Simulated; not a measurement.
# SnO2 (2H monolayer): band edges against the vacuum level, part 2 of 2

How far do hybrids and GW move each band edge of SnO2 (2H monolayer) on an absolute scale?

Density functionals and G0W0, plane waves, PAW, Coulomb interaction cut off across the vacuum. Known limits of the many-body steps: not at the basis limit; coarse mesh for a sheet; no spin-orbit coupling.

So far. Step 5 (PBE0, 6×6×1 mesh): The gap stands +2.07 eV against PBEsol. Step 6 (G0W0@PBEsol, 85 bands, 6×6×1 mesh): The gap on the mesh goes from 0.69 eV to 2.83 eV, a correction of +2.14 eV. Between the two edge states, bare exchange in place of the xc potential would open the gap by 8.45 eV, and correlation takes back 6.31 eV.

### 7. G0W0@PBEsol, 218 bands, 6×6×1 mesh

Level of this step: G0W0 on PBEsol, plane waves, PAW; PAW set soft_1.

Bands and screening cutoff are moved together, since each hides the error of the other.

input.yaml

```yaml
crystal:
  lattice:
    - [3.0633657874, 0.0, 0.0]
    - [-1.5316828937, 2.652952593, 0.0]
    - [0.0, 0.0, 28.1]
  atoms:
    - { symbol: Sn, position: [0.3333333333, 0.6666666667, 0.5] }
    - { symbol: O, position: [0.6666666667, 0.3333333333, 0.5434533073] }
    - { symbol: O, position: [0.6666666667, 0.3333333333, 0.4565466927] }
  periodic: [true, true, false]
kpoints:
  mp_grid: { grid: [6, 6, 1] }
hamiltonian:
  xc: pbesol
  pseudopotentials: { kind: paw, paw: { folder: soft_1 }, xc_functional: pbe }
scf:
  occupations: { method: fixed }
gw:
  n_empty_bands: 205
  ecut_chi: 54.0
  qp_bands: [v2, c2]
  qp_kpoints: band_edges
  screening: { model: contour_deformation }
```

Launch:

```console
> dft run input.yaml --threads 8 --pin off --max-ram 17510MiB --backend cpu --events-out ev --progress --plain --runs-dir out
```

Numbers of over 12 decimals in the logs are rounded to 6 here.

Log:

```text
[...]
Crystal: 3 atoms, lattice volume = 228.368 Å³
Basis set: ecut = 420 eV, 4437 PW (Γ)
Bands: 17, of which v1, the nominal top of the filled ones, is band 13 counted from 1 (12 counted from 0)
Symmetry: 12 space group operations
[...]
k-points: 7 of 36 (time reversal used)
[...]
5    15     -3.2950   -12.4026    -3.8662   -17.7766  0.7556    -1.6224    -1.7871  root ?
     6    12    -10.5020   -24.8897     4.4583   -19.7317  0.7134   -11.2367   -11.2018  root
     6    13     -8.5082   -26.4270     4.8896   -20.8618  0.6996    -9.2041    -9.1838  root
     6    14     -3.6550   -12.0262    -3.6279   -17.0836  0.7532    -2.0969    -2.2255  root ?
     6    15     -3.5769   -15.3185    -3.7830   -20.8137  0.7432    -1.6002    -1.8647  root ?
[key lines of the parts left out:]
SCF converged after 8 iterations
Free energy (F): -7069.608111 eV
Fermi energy:    -8.508191 eV
```

Run time: 20 s. Hardware: 8 threads of Arm Neoverse V2, shared host; peak memory 2.2 GiB.

Numbers from this step:

```yaml
bands_summed: 218
plane_waves_in_the_screening_matrix: 195
g0w0_gap_on_the_mesh: 2.521 eV
k_of_the_valence_top: 0.3333, 0.3333, 0
k_of_the_conduction_bottom: 0, 0, 0
starting_gap_on_the_mesh: 0.6913 eV
least_direct_g0w0_gap_on_the_computed_points: 3.162 eV
```

Against the run with 6×6×1 mesh, 72 empty bands, screening to 27 eV, PAW set soft_1 files, the gap moves by −0.31 eV.

### 8. G0W0@PBEsol, 455 bands, 6×6×1 mesh

input.yaml: that of step 7 with these lines changed.

```diff
@@ -17,5 +17,6 @@
   occupations: { method: fixed }
+  convergence: { dr2_threshold: 1.0e-10 }
 gw:
-  n_empty_bands: 205
-  ecut_chi: 54.0
+  n_empty_bands: 442
+  ecut_chi: 90.0
   qp_bands: [v2, c2]
```

Log:

```text
[...]
Crystal: 3 atoms, lattice volume = 228.368 Å³
Basis set: ecut = 420 eV, 4437 PW (Γ)
Bands: 17, of which v1, the nominal top of the filled ones, is band 13 counted from 1 (12 counted from 0)
Symmetry: 12 space group operations
[...]
k-points: 7 of 36 (time reversal used)
[...]
5    15     -3.2954   -12.4026    -4.0337   -17.7767  0.7528    -1.8448    -1.9551  root ?
     6    12    -10.5024   -24.8897     4.3360   -19.7317  0.7060   -11.3693   -11.3244  root *
     6    13     -8.5085   -26.4270     4.8016   -20.8618  0.6936    -9.2970    -9.2721  root *
     6    14     -3.6554   -12.0263    -3.7674   -17.0836  0.7511    -2.2738    -2.3654  root *
     6    15     -3.5773   -15.3186    -3.9555   -20.8137  0.7392    -1.8690    -2.0377  root * ?
[key lines of the parts left out:]
SCF converged after 10 iterations
Free energy (F): -7069.608111 eV
Fermi energy:    -8.508514 eV
```

The job ended after 1.8 min (8 threads; peak memory 5.5 GiB; 13 min of CPU time).

Numbers from this step:

```yaml
bands_summed: 455
plane_waves_in_the_screening_matrix: 457
g0w0_gap_on_the_mesh: 2.496 eV
k_of_the_valence_top: 0.3333, 0.3333, 0
k_of_the_conduction_bottom: 0, 0, 0
starting_gap_on_the_mesh: 0.6913 eV
least_direct_g0w0_gap_on_the_computed_points: 3.240 eV
```

Against the run with 6×6×1 mesh, 205 empty bands, screening to 54 eV, PAW set soft_1 files, the gap moves by −0.03 eV.

### 9. G0W0@PBEsol, 826 bands, 6×6×1 mesh

input.yaml: that of step 8 with these lines changed.

```diff
@@ -17,6 +17,5 @@
   occupations: { method: fixed }
-  convergence: { dr2_threshold: 1.0e-10 }
 gw:
-  n_empty_bands: 442
-  ecut_chi: 90.0
+  n_empty_bands: 813
+  ecut_chi: 135.0
   qp_bands: [v2, c2]
```

Log:

```text
[...]
Crystal: 3 atoms, lattice volume = 228.368 Å³
Basis set: ecut = 420 eV, 4437 PW (Γ)
Bands: 17, of which v1, the nominal top of the filled ones, is band 13 counted from 1 (12 counted from 0)
Symmetry: 12 space group operations
[...]
k-points: 7 of 36 (time reversal used)
[...]
5    15     -3.2950   -12.4026    -4.1643   -17.7766  0.7519    -2.0059    -2.0852  root
     6    12    -10.5020   -24.8897     4.2136   -19.7317  0.7010   -11.5050   -11.4465  root
     6    13     -8.5082   -26.4270     4.6365   -20.8618  0.6908    -9.4758    -9.4369  root
     6    14     -3.6550   -12.0262    -3.8886   -17.0836  0.7505    -2.4173    -2.4862  root
     6    15     -3.5769   -15.3185    -4.1142   -20.8137  0.7375    -2.0804    -2.1960  root ?
[key lines of the parts left out:]
SCF converged after 8 iterations
Free energy (F): -7069.608111 eV
Fermi energy:    -8.508191 eV
```

Elapsed: 7.5 min, on 8 threads; peak memory 13 GiB; 57 min of CPU time.

Numbers from this step:

```
bands summed                                 : 826
plane waves in the screening matrix          : 779
G0W0 gap on the mesh                         : 2.564 eV
k of the valence top                         : 0.3333, 0.3333, 0
k of the conduction bottom                   : 0, 0, 0
starting gap on the mesh                     : 0.6913 eV
least direct G0W0 gap on the computed points : 3.292 eV
```

Against the run with 6×6×1 mesh, 442 empty bands, screening to 90 eV, PAW set soft_1 files, the gap moves by +0.07 eV.

### 10. Edges on one scale

Energies in eV below the vacuum level of the top face. Times are wall times on 8 threads of Arm Neoverse V2, shared host, good to a factor of about two.

| level | mesh | ionisation potential | electron affinity | difference | time |
| --- | --- | --- | --- | --- | --- |
| PBEsol | 9×9×1 | 8.51 | 7.82 | 0.69 | 1.7 s |
| r2SCAN | 9×9×1 | 8.92 | 7.81 | 1.11 | 2.7 s |
| HSE06 | 6×6×1 | 9.76 | 7.73 | 2.03 | 13 s |
| PBE0 | 6×6×1 | 10.17 | 7.41 | 2.76 | 12 s |
| G0W0@PBEsol, 85 bands | 6×6×1 | 9.42 | 6.58 | 2.83 | 5.6 s |
| G0W0@PBEsol, 218 bands | 6×6×1 | 9.18 | 6.66 | 2.52 | 20 s |
| G0W0@PBEsol, 455 bands | 6×6×1 | 9.27 | 6.78 | 2.50 | 1.8 min |
| G0W0@PBEsol, 826 bands | 6×6×1 | 9.44 | 6.87 | 2.56 | 7.5 min |

### 11. Outcome

| Item | Value |
| --- | --- |
| PBEsol | IP 8.51 eV, EA 7.82 eV |
| r2SCAN | IP 8.92 eV, EA 7.81 eV |
| HSE06 | IP 9.76 eV, EA 7.73 eV |
| PBE0 | IP 10.17 eV, EA 7.41 eV |
| G0W0@PBEsol, 826 bands (short of the band limit) | IP 9.44 eV, EA 6.87 eV |
| estimated G0W0 limit | IP 9.64 eV, EA 6.99 eV |
| known limits | not at the basis limit; coarse mesh for a sheet; no spin-orbit coupling |

From 85 to 826 bands the ionisation potential grows by +0.02 eV while the gap changes by −0.27 eV. A line in one over the bands estimates limits of 9.64 eV and 6.99 eV; the pair below gives 9.35 eV for the first, so the estimate is still climbing and is likely low. Against PBEsol, G0W0 at that limit moves the valence edge by −1.13 eV and the conduction edge by +0.83 eV. Absolute G0W0 levels, the valence edge above all, usually converge more slowly with bands than the gap, and all values hold for this one mesh. The mesh in the plane is coarse for a sheet; gap and any exciton binding can still move on denser ones. The many-body steps are scalar-relativistic: spin-orbit coupling is not in them.

[Paths, hosts, dates, memory and timing lines, banners, echoed tables and standing remarks are left out of the program output.]

[Logs are printed without paths, hosts, clocks, repeated set-up lines and the standing remarks that a program may print on its own settings, such as how far it seeks lower states.]

[Runs of the session that timed out or met a known fault of the program may be left out.]

[Cells called generated may have been cut or substituted from an entry of the Crystallography Open Database or the Materials Project.]

[Hosts, paths, dates, database ids (printed as entryN), source tags and the programs' standing remarks are cut or masked in the printed files.]
